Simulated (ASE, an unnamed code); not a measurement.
## How settings change the result for random cubic perovskite-type alloy of BaTiO3 and PbTiO3 (40 atoms)

Aim: see how far forces, energy, pressure and gap of random cubic perovskite-type alloy of BaTiO3 and PbTiO3 (40 atoms) move when the settings change, and what each change costs. A setting counts as converged where the r.m.s. difference of forces stays under 1 % of the r.m.s. force.

Calculated with the unnamed code; Kohn-Sham DFT, PBE, PAW (set soft_2), plane waves.

This is a report of a sequence of runs, with most program output left out.

## (1) The starting structure

The cell holds 40 atoms: 5 Pb, 8 Ti, 24 O and 3 Ba. Cell: a = 7.962 Å, b = 7.962 Å, c = 7.962 Å, α = 90.0°, β = 90.0°, γ = 90.0°. It derives from BaTiO3 (cubic perovskite-type) and TiPbO3, repeated 2×2×2. Cubic perovskite-type BaTiO3, 2 x 2 x 2 conventional cells, 5 of 8 Ba sites given to Pb at random (x = 0.625), lattice by Vegard's rule (cell 3.981, 3.981, 3.981, 90, 90, 90); not relaxed, displaced by a Gaussian of 0.02 Å.

Before any run, some limits are plain. The host structure and its lattice constant were typed by rule, without a check against the phase diagram. The Brillouin zone is sampled at Γ only, in a cell whose shortest periodic width is 8 Å. No spin–orbit coupling is included, so levels derived from the heavy atoms are approximate.

## (2) Plane-wave single point

The first run fixes the reference, at a cutoff of 420 eV.

File input.yaml:

```yaml
crystal:
  lattice:
    - [7.9624, 0.0, 0.0]
    - [0.0, 7.9624, 0.0]
    - [0.0, 0.0, 7.9624]
  atoms:
    - { symbol: Pb, position: [0.99873, 0.99682, 0.00054] }
    - { symbol: Ti, position: [0.2544, 0.25044, 0.25013] }
    - { symbol: O, position: [0.25121, 0.24836, 0.99578] }
    - { symbol: O, position: [0.99791, 0.24693, 0.25147] }
    - { symbol: O, position: [0.25465, 0.00316, 0.25199] }
    - { symbol: Pb, position: [0.99743, 0.00372, 0.5051] }
    - { symbol: Ti, position: [0.24838, 0.25259, 0.74912] }
    - { symbol: O, position: [0.24893, 0.24684, 0.4995] }
[... 28 atom lines left out ...]
    - { symbol: Ti, position: [0.75052, 0.74718, 0.74817] }
    - { symbol: O, position: [0.75418, 0.74997, 0.50219] }
    - { symbol: O, position: [0.49852, 0.75072, 0.74842] }
    - { symbol: O, position: [0.74918, 0.49961, 0.75454] }
kpoints:
  mp_grid: { grid: [1, 1, 1] }
hamiltonian:
  xc: pbe
scf:
  occupations: { method: fixed }
output:
  forces: true
  stress: true
  populations: true
  dos:
    method: { smearing: { sigma: 0.15 } }
    de: 0.1
    projected: { site_lists: { Ba: [Ba], O: [O], Pb: [Pb], Ti: [Ti] } }
  eigenvalues: true
  write_density: true
  write_potential: true
  volumetric_format: npy
  elf: true
```

Launch:

```sh
$ dft run input.yaml --threads 4 --pin off --max-ram 8192MiB --backend cpu --events-out ev --progress --plain --runs-dir out
```

The job ended after 26 s (4 threads of Arm Neoverse N1, shared host; peak memory 0.69 GiB).

Numbers from this run:

```
free energy                                      : -111034.8901 eV
free energy per atom                             : -2775.8723 eV/atom
SCF cycles                                       : 10
pressure                                         : 2.659 GPa
r.m.s. force component                           : 0.3308 eV/Å
longest force                                    : 1.469 eV/Å
Fermi energy                                     : 10.45 eV
gap (highest filled to lowest empty level) : 1.361 eV
spilling of the projection                       : 0.005492
```

The r.m.s. force component of 0.33 eV/Å and the pressure of 2.7 GPa set the scale for the differences below.

## (3) Support functions medium

With localised support functions most steps grow linearly with size, though the diagonalisation grows faster unless the density matrix is cut; this run measures error and cost at this size. Besides, the program derives a nominal cutoff of 464 eV for this run, against the reference's 420.

This step: Kohn-Sham DFT, PBE, PAW (set soft_2), localised support functions (medium) (unnamed code).

input.yaml, the sections that differ from step 2:

```yaml
scf:
  occupations: { method: fixed }
  eigensolver: { kind: { support_functions: { accuracy: medium } } }
  max_iter: 150
output:
  forces: true
  stress: true
  populations: true
  dos:
    method: { smearing: { sigma: 0.08 } }
    de: 0.1
    projected: { site_lists: { Ba: [Ba], O: [O], Pb: [Pb], Ti: [Ti] } }
  eigenvalues: true
# crystal, kpoints, hamiltonian: as in step 2
```

Run time: 7.9 min. Hardware: 4 threads; peak memory 1.9 GiB; 17 min of CPU time.

The program notes that the band table was not solved further than the SCF left it and it switched symmetry off.

Keys that differ from the reference: support_functions.accuracy = "medium" and scf.max_iter = 150.

Forces differ from the reference by 0.60 meV/Å r.m.s., 0.18 % of their size, well within a tolerance of 1 %; the energy by -4.9 meV/atom. It took 7.9 min and 18 cycles; the reference's time can't be set against it, since the two runs asked for unlike analyses.

## (4) Dispersion D3(BJ)+ATM

Semilocal functionals miss long-range dispersion, so a term for it is added. Such a term doesn't depend on the density, so the levels stay.

This step: Kohn-Sham DFT, PBE+D3(BJ) with three-body term, PAW (set soft_2), plane waves (unnamed code).

input.yaml: that of step 3 with these lines changed.

```diff
@@ -11,6 +11,5 @@
   xc: pbe
+  dispersion: d3bjatm
 scf:
   occupations: { method: fixed }
-  eigensolver: { kind: { support_functions: { accuracy: medium } } }
-  max_iter: 150
 output:
```

Run time: 25 s. Hardware: 4 threads; peak memory 0.69 GiB.

Forces differ from the reference by 2.1 meV/Å r.m.s., 0.63 % of their size; the pressure by -2.9 GPa.

## (5) Charge -1 (smearing 0.025 eV, spin polarised)

One electron is added with the atoms held, which probes the frontier levels; spin is allowed. Besides, the occupations change to fermi-dirac smearing of 0.025 eV.

This step: Kohn-Sham DFT, PBE, PAW (set soft_2), plane waves (unnamed code).

input.yaml, the sections that differ from step 4:

```yaml
total_charge: -1
hamiltonian:
  xc: pbe
scf:
  occupations: { method: fermi_dirac, width: 0.025 }
output:
  forces: true
  stress: true
  populations: true
  dos:
    method: { smearing: { sigma: 0.08 } }
    de: 0.1
    projected: { site_lists: { Ba: [Ba], O: [O], Pb: [Pb], Ti: [Ti] } }
  eigenvalues: true
  write_density: true
  write_potential: true
  volumetric_format: npy
magnetization:
  spin_polarized: true
# crystal, kpoints: as in step 4
```

It took 98 s on 4 threads; peak memory 0.98 GiB.

The program notes that spin was on with no starting moments and the stability of the SCF solution was not settled.

Keys that differ from the reference: magnetization.spin_polarized = true, scf.occupations.method = "fermi_dirac", scf.occupations.width = 0.025 and total_charge = -1.

Forces differ from the reference by 68 meV/Å r.m.s., 20 % of their size. It took 98 s and 33 cycles; the reference's time can't be set against it, since the two runs asked for unlike analyses. The charged cell sits on a uniform background, and 6 levels, counted over both spins, are partly filled, with a moment of 0.99 μB; smearing, self-interaction or a start without moments can each leave the charge so.

Numbers from this run:

- free energy: -111023.0492 eV
- free energy per atom: -2775.5762 eV/atom
- SCF cycles: 33
- pressure: 1.685 GPa
- r.m.s. force component: 0.2953 eV/Å
- longest force: 1.265 eV/Å
- Fermi energy: 11.94 eV
- levels partly filled by over 2 per cent: 6
- total moment: 0.9946 μB
- absolute moment: 1.349 μB
- spilling of the projection: 0.00564

Length of the force by element:

```csv
element,coordination,atoms,mean length of the force (eV/Å),spread,least,most
Ba,all,3,0.315,0.046,0.275,0.379
O,all,24,0.353,0.156,0.121,0.751
Pb,all,5,0.255,0.0749,0.137,0.348
Ti,all,8,0.833,0.292,0.312,1.27
```

Löwdin charges by element (they lack the spilled electrons, 0.048 e an atom on average):

```csv
element,coordination,atoms,mean charge (e),spread,least,most
Ba,all,3,1.75,0.0063,1.74,1.75
O,all,24,-0.808,0.0394,-0.878,-0.752
Pb,all,5,0.938,0.0057,0.927,0.944
Ti,all,8,1.30,0.0054,1.29,1.31
```

Magnetic moments by element:

| element | coordination | atoms | mean moment (μB) | spread | least | most |
| --- | --- | --- | --- | --- | --- | --- |
| Ba | all | 3 | 0.0012 | 2.0e-4 | 9.0e-4 | 0.0013 |
| O | all | 24 | -0.0065 | 0.0011 | -0.0082 | -0.0045 |
| Pb | all | 5 | 1.0e-4 | 0 | 0 | 1.0e-4 |
| Ti | all | 8 | 0.0942 | 0.0186 | 0.0614 | 0.122 |

Density of states as counts of states in windows of 1 eV (from the Fermi level), total and the larger projections:

```
from (eV)  to (eV)  total up  total down   O p  Ti d  Pb p  Pb s
      -10       -9       1.0         0.9   0.5   0.2   0.0   1.2
       -9       -8       3.0         3.1   1.4   0.3   0.0   4.1
       -8       -7       1.0         1.0   0.2   0.0   0.0   1.5
       -7       -6       2.9         2.5   3.9   0.5   0.2   0.0
       -6       -5      12.3        12.7  15.6   7.1   1.0   0.0
       -5       -4      18.7        18.4  28.7   4.4   1.7   0.7
       -4       -3      16.5        16.9  27.5   2.3   1.2   0.6
       -3       -2      13.4        13.4  25.2   0.3   0.2   0.5
       -2       -1       8.1         8.1  14.9   0.1   0.0   1.0
       -1        0       1.8         0.0   0.0   1.8   0.0   0.0
        0        1       4.2         6.0   0.1  10.0   0.0   0.0
        1        2      12.7        11.7   5.7  18.2   0.2   0.0
        2        3      13.8        14.3   2.9  17.2   4.7   0.0
        3        4       5.7         6.0   1.6   4.2   4.6   0.0
```

The curve was stored every 0.10 eV, coarse against its broadening of 0.08 eV, so these counts are rough.

Between -26 and -10 eV lie 116 more states.

The stored curve holds about 272 of the 341 electrons; the rest, give or take the few that broadening carries across the Fermi level, lie in deeper levels below its range.

The levels nearest the highest filled one (over half full), pooled over k-points and spins:

| level less the highest filled one (eV) | occupation |
| --- | --- |
| -0.140 | 1 |
| -0.128 | 1 |
| -0.103 | 1 |
| -0.0925 | 1 |
| -0.0077 | 1 |
| 0 | 1 |
| 1.49 | 0.388 |
| 1.51 | 0.271 |
| 1.52 | 0.204 |
| 1.55 | 0.061 |
| 1.55 | 0.052 |
| 1.58 | 0.022 |

Spin density in the ac plane at fractional y = 0.496, with atoms of Ba and O and Pb within 0.2 Å of it.

Ten even steps from '0' (-1.25 × 1e-2 e/Å³) to '9' (0.04 × 1e-2 e/Å³), each cell a mean:
```
9999999999999999999999
9999999999999999999999
9999999999999999999999
9999878999999998779999
9999635899999986237999
9998634899999985137999
9999867999999997578999
9999999999999999899999
9999999999999999999999
9999999999999999999999
9999999999999999999999
9999999999999999999999
9999999999999999999999
9999999999999999999999
9999877899999998789999
9998622799999986248999
9998402799999985117999
9999756899999998558999
9999989999999999889999
9999999999999999999999
9999999999999999999999
9999999999999999999999
```
Columns run along a (8.0 Å), rows up along c (8.0 Å). Atoms in or near the plane, at fractional coordinates: Ba at (0.00, 0.00), O at (0.25, 0.25), Pb at (0.00, 0.50), O at (0.25, 0.75), Ba at (0.50, 0.00), O at (0.75, 0.25), Ba at (0.50, 0.50), O at (0.75, 0.75).

Electrostatic potential energy in the ac plane at fractional y = 0.496, with atoms of Ba and O and Pb within 0.2 Å of it. With pseudopotentials it is smooth inside the atoms' cores, unlike the true potential.

Values in eV, 12 rows by 16 columns, each cell a mean:
```
-27 -18   4  12  13   9 -11 -26 -27 -17   5  13  14  10  -9 -25
 -2   4  12  11  10  12   7  -1  -3   5  12  10   9  13   8   0
 13  14   9 -21 -26   2  14  13  13  14  10 -21 -27   0  14  13
 12  13  11 -11 -16   7  13  11  11  13  12  -8 -14   7  14  12
-14  -1  11  14  14  12   4  -8 -11  -2  10  14  14  13   4 -11
-21 -26   5  13  13   8 -13 -28 -30 -21   2  12  14   9 -18 -24
-25 -21   7  13  14   9 -10 -25 -28 -18   4  13  14  10 -13 -26
 -2   6  13  12  10  12   8  -1  -3   4  12  12  10  13   9   0
 13  14  11 -19 -26   0  14  13  12  14  11 -18 -26   1  14  13
 11  12  12  -9 -17   5  13  11  11  13  12 -10 -18   5  13  11
-12  -3  10  13  14  12   3  -9 -11  -1  11  14  14  12   4  -9
-30 -22   1  12  13   8 -14 -28 -30 -21   3  12  13   9 -13 -28
```
Columns run along a (8.0 Å; values clipped at the 3rd and 97th percentile), rows up along c (8.0 Å). Atoms in or near the plane, at fractional coordinates: Ba at (0.00, 0.00), O at (0.25, 0.25), Pb at (0.00, 0.50), O at (0.25, 0.75), Ba at (0.50, 0.00), O at (0.75, 0.25), Ba at (0.50, 0.50), O at (0.75, 0.75).

## (6) Accuracy low

The program's preset is set to low. The cutoff stays at 420 eV, so this doesn't test the plane-wave basis.

input.yaml, the sections that differ from step 5:

```yaml
scf:
  occupations: { method: fixed }
output:
  forces: true
  stress: true
  populations: true
  dos:
    method: { smearing: { sigma: 0.1 } }
    de: 0.1
    projected: { site_lists: { Ba: [Ba], O: [O], Pb: [Pb], Ti: [Ti] } }
  eigenvalues: true
accuracy: low
# crystal, kpoints, hamiltonian: as in step 5
# total_charge: removed
# magnetization: removed
```

Run time: 24 s. Hardware: 4 threads; peak memory 0.69 GiB.

Forces differ from the reference by 0 meV/Å r.m.s., 0 % of their size. The change had no effect here: energy, forces and cycles are those of the reference.

## (7) Cost against change

Each row is set against the plane-wave reference (Kohn-Sham DFT, PBE, PAW (set soft_2), plane waves; r.m.s. force component 0.331 eV/Å). Energies are set beside the reference only for runs with its functional, potentials and electron count. Times are for 4 threads of Arm Neoverse N1, shared host. The reference's time includes ELF and grids, which some other runs skip.

```
                                          run  Δ force, r.m.s. (meV/Å)  share of r.m.s. force (%)  Δ energy (meV/atom)  Δ pressure (GPa)  Δ gap (eV)  cycles     time  host memory (GiB)
                                    reference                        -                          -                    -                 -           -      10     26 s               0.69
                     support functions medium                    0.598                      0.181                -4.95            -0.004     -4.0e-4      18  7.9 min                1.9
                        dispersion D3(BJ)+ATM                     2.10                      0.634                    -             -2.94           0      10     25 s               0.69
charge -1 (smearing 0.025 eV, spin polarised)                     67.6                       20.4                    -                 -           -      33     98 s               0.98
                                 accuracy low                        0                          0                    0                 0           0      10     24 s               0.69
```

(Part 1 of 2 ends here.)

[Logs are printed without paths, hosts, clocks, repeated set-up lines and the standing remarks that a program may print on its own settings, such as how far it seeks lower states.]

[Hosts, paths, dates, database ids (printed as entryN), source tags and the programs' standing remarks are cut or masked in the printed files.]
